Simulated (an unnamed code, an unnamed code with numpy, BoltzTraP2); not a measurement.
# Ba2TeS (invented, CuAu-ordered zincblende type): polar coupling, polarons and model mobilities

Estimate the carrier mobilities of Ba2TeS (invented, CuAu-ordered zincblende type) from masses, dielectric constants, phonons and deformation potentials. The cell was relaxed beforehand at this level; its volume lies 9.2 % under that of the starting entry.

Program: the unnamed code. Level of theory: DFT PBE, scalar-relativistic, plane waves, PAW. Results are calculated unless marked as measured.

This is a report of a sequence of runs, with most program output left out.

### 1. The structure

It takes space group P-4m2 (No. 115, tetragonal). Conventional cell: a = 5.237 Å, b = 5.237 Å, c = 7.429 Å, α = 90.00°, β = 90.00°, γ = 90.00°. S has 4 Ba at 3.08 Å nearest. Te has 4 Ba at 3.35 Å nearest. Ba has 2 S at 3.08 Å and 2 Te at 3.35 Å nearest. Farther neighbours and most contacts between anions are not listed.

As a file:

```cif
data_structure
_symmetry_space_group_name_H-M 'P-4m2'
_symmetry_Int_Tables_number 115
_cell_length_a 5.2366
_cell_length_b 5.2366
_cell_length_c 7.4286
_cell_angle_alpha 90.000
_cell_angle_beta 90.000
_cell_angle_gamma 90.000
_cell_volume 203.71
loop_
_atom_site_label
_atom_site_type_symbol
_atom_site_symmetry_multiplicity
_atom_site_Wyckoff_symbol
_atom_site_fract_x
_atom_site_fract_y
_atom_site_fract_z
_atom_site_occupancy
S1 S 1 a 0.00000 0.00000 0.00000 1
Te1 Te 1 c 0.50000 0.50000 0.50000 1
Ba1 Ba 2 g 0.00000 0.50000 0.21764 1
```

### 2. Tight relaxation

The runs that follow take small differences, which need a base closer to rest than an ordinary relaxation gives.

Input file input.yaml:

```yaml
crystal:
  lattice:
    - [5.236633722, 0.0, 0.0]
    - [0.0, 5.236633722, 0.0]
    - [0.0, 0.0, 7.4286447537]
  atoms:
    - { symbol: S, position: [0.0, 0.0, 0.0] }
    - { symbol: Te, position: [0.5, 0.5, 0.5] }
    - { symbol: Ba, position: [0.0, 0.5, 0.2176359505] }
    - { symbol: Ba, position: [0.5, 0.0, 0.7823640495] }
kpoints:
  mp_grid: { grid: [6, 6, 4] }
hamiltonian:
  xc: pbe
scf:
  occupations: { method: fixed }
output:
  forces: true
  stress: true
  eigenvalues: true
relax:
  adjacent_minimum: "off"
  f_tol: 0.001
  max_steps: 60
  cell: { stress_tol: 0.01 }
```

On the command line:

```
dft run input.yaml --threads 2 --pin off --max-ram 5120MiB --backend cpu --events-out ev --progress --plain --runs-dir out
```

The job ended after 53 s (2 threads of Arm Neoverse V2, shared host; peak memory 0.49 GiB; 1.8 min of CPU time).

Step by step:

| step | energy less that of the first step (eV) | largest force component (eV/Å) | pressure (GPa) | volume (Å³) |
| --- | --- | --- | --- | --- |
| 1 | 0.0000 | 0.0015 | -0.01 | 203.71 |
| 2 | 0.0000 | 0.0004 | 0.00 | 203.66 |
| 3 | 0.0000 | 0.0018 | 0.01 | 203.53 |
| 4 | 0.0000 | 0.0012 | 0.01 | 203.59 |
| 5 | -0.0001 | 0.0001 | 0.00 | 203.64 |
| 6 | -0.0001 | 0.0004 | 0.00 | 203.64 |
| 7* | -0.0001 | 0.0004 | 0.00 | 203.64 |

Relaxation steps marked * repeat the geometry before them on a plane-wave basis chosen anew for their cell, so energy and pressure can jump there.

Forces are held to the 8 operations that the run works with; a distortion that breaks them can't arise in this run.

| conventional cell, symmetrised | before | after | change |
| --- | --- | --- | --- |
| a (Å) | 5.237 | 5.251 | +0.3 % |
| b (Å) | 5.237 | 5.251 | +0.3 % |
| c (Å) | 7.429 | 7.384 | -0.6 % |
| volume (Å³/atom) | 50.93 | 50.91 | -0.0 % |

Final coordinates:

```xyz
4
Lattice="5.2513 0.0000 0.0000 0.0000 5.2513 0.0000 0.0000 0.0000 7.3845" Properties=species:S:1:pos:R:3 pbc="T T T"
S     0.0000    0.0000    0.0000
Te    2.6257    2.6257    3.6922
Ba    0.0000    2.6257    1.6037
Ba    2.6257    0.0000    5.7808
```

This step gave:

| Quantity | Value |
| --- | --- |
| free energy | -19787.9380 eV |
| pressure | -0.001151 GPa |
| energy per atom | -4946.9845 eV |
| volume per atom | 50.91 Å³ |
| VBM k | 0, 0, 0 |
| CBM k | 0, 0, 0 |
| gap on the ground-state mesh | 2.247 eV |
| direct gap on the ground-state mesh | 2.247 eV |

### 3. Curvature at the band edges

The curvature is taken from levels at small steps around each extremum, in 13 directions and at two step lengths.

Input file input.yaml:

```yaml
crystal:
  lattice:
    - [5.2513255537, 0.0, 0.0]
    - [0.0, 5.2513255537, 0.0]
    - [0.0, 0.0, 7.3844693689]
  atoms:
    - { symbol: S, position: [0.0, 0.0, 0.0] }
    - { symbol: Te, position: [0.5, 0.5, 0.5] }
    - { symbol: Ba, position: [0.0, 0.5, 0.2171703139] }
    - { symbol: Ba, position: [0.5, 0.0, 0.7828296861] }
kpoints:
  mp_grid: { grid: [6, 6, 4] }
hamiltonian:
  xc: pbe
scf:
  occupations: { method: gaussian, width: 0.01 }
  n_extra_bands: 10
output:
  eigenvalues: true
  eigenstates:
    kpoints:
      - [0.0, 0.0, 0.0]
      - [0.006686195, 0.0, 0.0]
      - [0.0, 0.006686195, 0.0]
      - [0.0, 0.0, 0.009402198]
      - [0.004727854, 0.004727854, 0.0]
      - [0.004727854, -0.004727854, 0.0]
      - [0.004727854, 0.0, 0.006648358]
      - [0.004727854, 0.0, -0.006648358]
      [... 204 more points cut here ...]
checkpoint:
  read: start.run
  write: ck
  compress: false
  write_wavefunctions: false
  write_every: 100000
```

It took 56 s on 2 threads; peak memory 0.86 GiB; 1.9 min of CPU time.

Numbers from this step:

* free energy: -19787.9381 eV
* gap: 2.247 eV
* least direct gap at the extrema: 2.247 eV

Principal masses from central differences at 0.008 and 0.03 1/Å; none where several bands meet, where no mass tensor could be fitted or where the gap at the point is too small for a parabola. Band extrema:

| band | point | k1 | k2 | k3 | valleys in the zone | degeneracy | E - E_VBM (eV) | direct gap there (eV) | m1 (m_e) | m2 (m_e) | m3 (m_e) | DOS mass of one valley (m_e) | conductivity mass (m_e) | non-parabolicity (1/eV) |
| --- | --- | --- | --- | --- | --- | --- | --- | --- | --- | --- | --- | --- | --- | --- |
| conduction | Γ | 0 | 0 | 0 | 1 | 1 | 2.247 | 2.247 | 0.359 | 0.497 | 0.497 | 0.446 | 0.441 | - |
| conduction | A | -0.5 | -0.5 | -0.5 | 1 | 1 | 2.797 | 2.91 | 1.72 | 1.72 | 10.3 | 3.13 | 2.39 | - |
| valence | Γ | 0 | 0 | 0 | 1 | 2 | 0 | 2.247 | - | - | - | - | - | - |
| valence | A | -0.5 | -0.5 | -0.5 | 1 | 1 | -0.113 | 2.91 | 1.57 | 1.57 | 12.3 | 3.12 | 2.21 | - |

The refined gap is 2.247 eV, within a few meV of the value on the ground-state mesh. Spin–orbit coupling is left out, and with these heavy atoms it can move the edges and change the masses.

### 4. Deformation potentials

Levels of different cells share no zero. Differences between bands need none; single edges are taken against the potential at the nuclei and a deep semicore band.

This step: DFT PBE, scalar-relativistic, plane waves, PAW (unnamed code with numpy post-processing).

Numbers from this step:

```yaml
modulus_for_uniform_scaling_voigt: 22.6 GPa
conduction_volume_potential: -1.225 eV, from the deepest semicore band
valence_volume_potential: -0.289 eV, from the deepest semicore band
longitudinal_constants: 29.2, 29.2, 22.9 GPa, along x, y and z of the run's Cartesian frame, ions relaxed
effective_acoustic_potentials: 1.59, 0.97 eV, electrons and holes, as the scattering model takes them: the volume part, with a shear part where a uniaxial potential or b and d were obtained; below cubic symmetry the r.m.s. over the strain directions that were run, each counted once
bulk_modulus: 22.4 GPa
volume_deformation_potential_of_the_gap: -0.936 eV, dE_gap/dlnV
pressure_coefficient_of_the_gap: 68.3 meV/GPa
```

Central differences at +-0.005; hydro per unit volume strain; mean over a degenerate set; potential at the nuclei: smooth potential under a Gaussian of 0.2 Å, mean over atoms; neither reference gives absolute potentials. Deformation, by row:

| strain | band | point | kx (Å⁻¹) | ky (Å⁻¹) | kz (Å⁻¹) | dE/d(strain), from the electrostatic potential at the nuclei (eV) | the same from the deepest semicore band (eV) | lowest branch less the mean (eV) | highest branch less the mean (eV) |
| --- | --- | --- | --- | --- | --- | --- | --- | --- | --- |
| hydro | conduction | Γ | 0 | 0 | 0 | 0.683 | -1.225 | - | - |
| hydro | conduction | A | -0.598 | -0.598 | -0.425 | 1.496 | -0.412 | - | - |
| hydro | valence | Γ | 0 | 0 | 0 | 1.619 | -0.289 | 0 | 0 |
| xx | conduction | Γ | 0 | 0 | 0 | 0.893 | -0.79 | - | - |
| xx | conduction | A | -0.598 | -0.598 | -0.425 | 1.249 | -0.433 | - | - |
| xx | valence | Γ | 0 | 0 | 0 | 1.08 | -0.602 | -1.189 | 1.189 |
| zz | conduction | Γ | 0 | 0 | 0 | 0.26 | -2.1 | - | - |
| zz | conduction | A | -0.598 | -0.598 | -0.425 | 1.986 | -0.374 | - | - |
| zz | valence | Γ | 0 | 0 | 0 | 2.699 | 0.339 | 0 | 0 |

One per cent more volume, by uniform scaling, moves the gap of 2.25 eV by -9 meV.

### 5. Linear response at Γ

Polar scattering is set by the two dielectric constants and the longitudinal optical modes, which linear response at the zone centre gives.

This step: DFT PBE, scalar-relativistic, plane waves, PAW (unnamed code).

input.yaml, the sections that differ from step 3:

```yaml
scf:
  occupations: { method: fixed }
output:
  eigenvalues: true
phonons:
  method: dfpt
  dielectric: true
  rigid_motions: translations
# crystal, kpoints, hamiltonian: as in step 3
# checkpoint: removed
```

Elapsed: 3.5 min, on 2 threads; peak memory 2.1 GiB; 6.9 min of CPU time.

This step gave:

```yaml
free_energy: -19787.9380 eV
point_group: -42m
```

ε∞:

```
3.90 0.00 0.00
0.00 3.90 0.00
0.00 0.00 3.97
```

ε₀ (ions relaxed, fixed cell):

```
6.80 0.00 0.00
0.00 6.80 0.00
0.00 0.00 6.85
```

Born charge (rows field, columns displacement) (e), principal values of the symmetric part by kind of site:

| atom | atoms with these values | low | middle | high | mean |
| --- | --- | --- | --- | --- | --- |
| S1 | 1 | -2.30 | -2.30 | -2.14 | -2.25 |
| Te2 | 1 | -2.19 | -1.95 | -1.95 | -2.03 |
| Ba3 | 2 | 1.98 | 2.16 | 2.27 | 2.14 |

In full for S1:

```
-2.30  0.00  0.00
 0.00 -2.30  0.00
 0.00  0.00 -2.14
```

No LO-TO term; unit eigenvectors of the mass-weighted matrix. Modes at Γ, with each element's share of the kinetic energy:

| mode | frequency (cm⁻¹) | symmetry | S % | Te % | Ba % |
| --- | --- | --- | --- | --- | --- |
| 1 | 0.0 | - | 7 | 29 | 63 |
| 2 | 0.0 | - | 7 | 29 | 63 |
| 3 | 0.0 | - | 7 | 29 | 63 |
| 4 | 43.0 | E | 9 | 26 | 65 |
| 5 | 43.0 | E | 9 | 26 | 65 |
| 6 | 102.8 | A1 | 0 | 0 | 100 |
| 7 | 107.0 | - | 0 | 44 | 55 |
| 8 | 107.0 | - | 0 | 44 | 55 |
| 9 | 108.4 | - | 0 | 70 | 30 |
| 10 | 168.3 | E | 83 | 0 | 17 |
| 11 | 168.3 | E | 83 | 0 | 17 |
| 12 | 179.7 | B2 | 92 | 1 | 7 |

Displacements in mode 4 (43.0 cm⁻¹), the largest set to 1:
```
S1   0.89  0.00  0.00
Te2 -0.74  0.00  0.00
Ba3 -0.52  0.00  0.00
Ba4  1.00  0.00  0.00
```

Displacements in mode 11 (168.3 cm⁻¹), the largest set to 1:
```
S1   1.00  0.00  0.00
Te2  0.02  0.00  0.00
Ba3 -0.04  0.00  0.00
Ba4 -0.21  0.00  0.00
```

The ions raise the dielectric constant from 3.92 to 6.82, as means over the axes. At Γ itself the modes leave out the LO-TO term; with it the longitudinal polar modes lie above their transverse partners.

### 6. Polaron and mobility models

The masses and dielectric data now enter closed formulas: Feynman's polaron for polar coupling, and, with the potentials and the stiffness, relaxation times for acoustic, polar and impurity scattering.

This step: DFT PBE, scalar-relativistic, plane waves, PAW (unnamed code with numpy post-processing).

Parabolic valleys; elastic rates added, polar scattering with in-scattering (Rode's ladder). Electrons at 300 K, model:

| n = N_ionised (cm^-3) | mobility (cm²/Vs) | \|S\| (uV/K) | conductivity (S/cm) | power factor (uW/cm K²) |
| --- | --- | --- | --- | --- |
| 1.00e15 | 53.5 | 979 | 0.00856 | 0.00821 |
| 1.00e16 | 52.9 | 782 | 0.0847 | 0.0517 |
| 1.00e17 | 50.1 | 589 | 0.803 | 0.278 |
| 1.00e18 | 43.6 | 403 | 6.98 | 1.14 |
| 1.00e19 | 38.5 | 220 | 61.7 | 2.98 |
| 1.00e20 | 36.9 | 76 | 592 | 3.38 |

Isotropic Froehlich model, one effective LO mode; binding, v, w, mass and radius near 0 K, while the mobility takes v and w at 300 K. Polarons, by row:

| carrier | Froehlich alpha | alpha hw (meV) | Feynman binding energy (meV) | v | w | model mass v²/w² (band masses) | radius (Å) | Hellwarth mobility at 300 K (cm²/Vs) |
| --- | --- | --- | --- | --- | --- | --- | --- | --- |
| electron | 1.72 | 41.2 | 42.4 | 3.16 | 2.71 | 1.35 | 36 | 37 |
| hole | 4.8 | 115 | 125 | 3.94 | 2.13 | 3.42 | 7.04 | 0.799 |

300 K, model. Table of mobility, electron, mobility by carriers:

| carriers (cm^-3) | mobility, electron, mobility (cm²/Vs) |
| --- | --- |
| 1.0e15 | 53.5 |
| 1.0e16 | 52.9 |
| 1.0e17 | 50.1 |
| 1.0e18 | 43.6 |
| 1.0e19 | 38.5 |
| 1.0e20 | 36.9 |

Models at n = N_ionised = 1e16 cm^-3; no intervalley or optical deformation scattering. The electron mobility by temperature; values in cm²/Vs:

| temperature (K) | Hellwarth polaron | acoustic | polar optical | impurity | total |
| --- | --- | --- | --- | --- | --- |
| 100 | 144 | 25900 | 487 | 4560 | 368 |
| 150 | 72.6 | 14100 | 160 | 7220 | 145 |
| 200 | 52 | 9160 | 91.7 | 10100 | 87.1 |
| 300 | 37 | 4990 | 54.2 | 16500 | 52.9 |
| 400 | 30.7 | 3240 | 42.4 | 23500 | 41.5 |
| 500 | 27.1 | 2320 | 36.5 | 31100 | 35.6 |
| 700 | 22.8 | 1400 | 30.1 | 47700 | 29.2 |

Models at n = N_ionised = 1e16 cm^-3; no intervalley or optical deformation scattering. The hole mobility, Hellwarth polaron by temperature:

| temperature (K) | hole mobility, Hellwarth polaron (cm²/Vs) |
| --- | --- |
| 100 | 2.62 |
| 150 | 1.32 |
| 200 | 0.999 |
| 300 | 0.799 |
| 400 | 0.727 |
| 500 | 0.685 |
| 700 | 0.633 |

Formulas: α = (e²/4πε₀ħ)(1/ε∞ − 1/ε₀)√(m/2ħω) with the density-of-states mass of one valley; Feynman's variational v and w at temperature (Ōsaka), with Hellwarth's mobility on the conductivity mass; acoustic rate ∝ D² kT g(E)/C; Brooks–Herring impurities; elastic rates added at each energy, and the polar term solved with its in-scattering on Rode's ladder of energies E ± ħω; hydrogenic level 13.6 eV · m/ε₀² on the conductivity mass. The relaxation-time rows were computed again from the same inputs, since a first pass had left out the in-scattering and read low.

The models took:

| Quantity | Value |
| --- | --- |
| masses from | DFT PBE, scalar-relativistic, plane waves, PAW  |
| coupling from | DFT PBE, scalar-relativistic, plane waves, PAW  |
| ε∞ | 3.923  |
| ε static | 6.818  |
| LO energy | 23.92 meV, effective (Hellwarth-Biaggio B) |
| longitudinal modulus | 27.1 GPa |
| potential reference | deepest semicore band  |
| electron DOS mass | 0.446 m_e, one valley and band |
| electron conductivity mass | 0.441 m_e |
| electron valleys or bands | 1  |
| electron deformation potential | 1.59 eV (0.5 at least) |
| hole DOS mass | 3.46 m_e, one valley and band |
| hole conductivity mass | 3.69 m_e |
| hole valleys or bands | 2  |

### 7. Results

```
electron polaron                           : α = 1.72, binding 42.4 meV, Hellwarth mobility (polar modes) 37 cm²/Vs at 300 K
hole polaron                               : α = 4.8, binding 125 meV, Hellwarth mobility (polar modes) 0.799 cm²/Vs at 300 K
electron mobility, model, 300 K, 1e17 cm⁻³ : 50.1 cm²/Vs
```

In words: The relaxation-time mobilities include in-scattering, computed again from the inputs after a first pass without it. Both carriers couple with intermediate strength, and form large polarons of raised mass. No relaxation-time mobility is given for the hole: its polar coupling is too strong for a scattering picture. The continuum model cannot tell whether a carrier traps itself on a few atoms, as holes do in many halides and oxides. Two models stand side by side: the polaron model dresses the carrier and counts polar modes alone, while the relaxation-time model keeps the bare mass and adds acoustic and impurity scattering, so their mobilities need not agree. Hellwarth's formula also reads low where kT is well under the phonon energy, by about 3kT/2ħω. For electrons at 300 K and 1e16 cm⁻³ the polar optical scattering limits the model's mobility. The pressure coefficient in the table follows from the strain along each axis, since pressure strains this cell unevenly. These are closed-form models on parabolic, isotropic bands, good for trends. They leave out intervalley, optical deformation and piezoelectric scattering, so where polar coupling is weak the mobilities can be several times too high, for holes up to ten times. Semilocal functionals usually give gaps that are too small, and light masses that are too light along with them. Spin–orbit coupling is left out, which can shift and split bands of the heavier elements. The structure was built on a prototype and is not known to exist; its stability against other structures was not tested. Below cubic symmetry pressure strains the axes unequally, so the pressure coefficient is built from the potentials along the axes and differs from −a/B.

[Launcher and loader lines and one remark on files are left out of these logs.]

[Logs are printed without paths, hosts, clocks, repeated set-up lines and the standing remarks that a program may print on its own settings, such as how far it seeks lower states.]

[Hosts, paths, dates, database ids (printed as entryN), source tags and the programs' standing remarks are cut or masked in the printed files.]
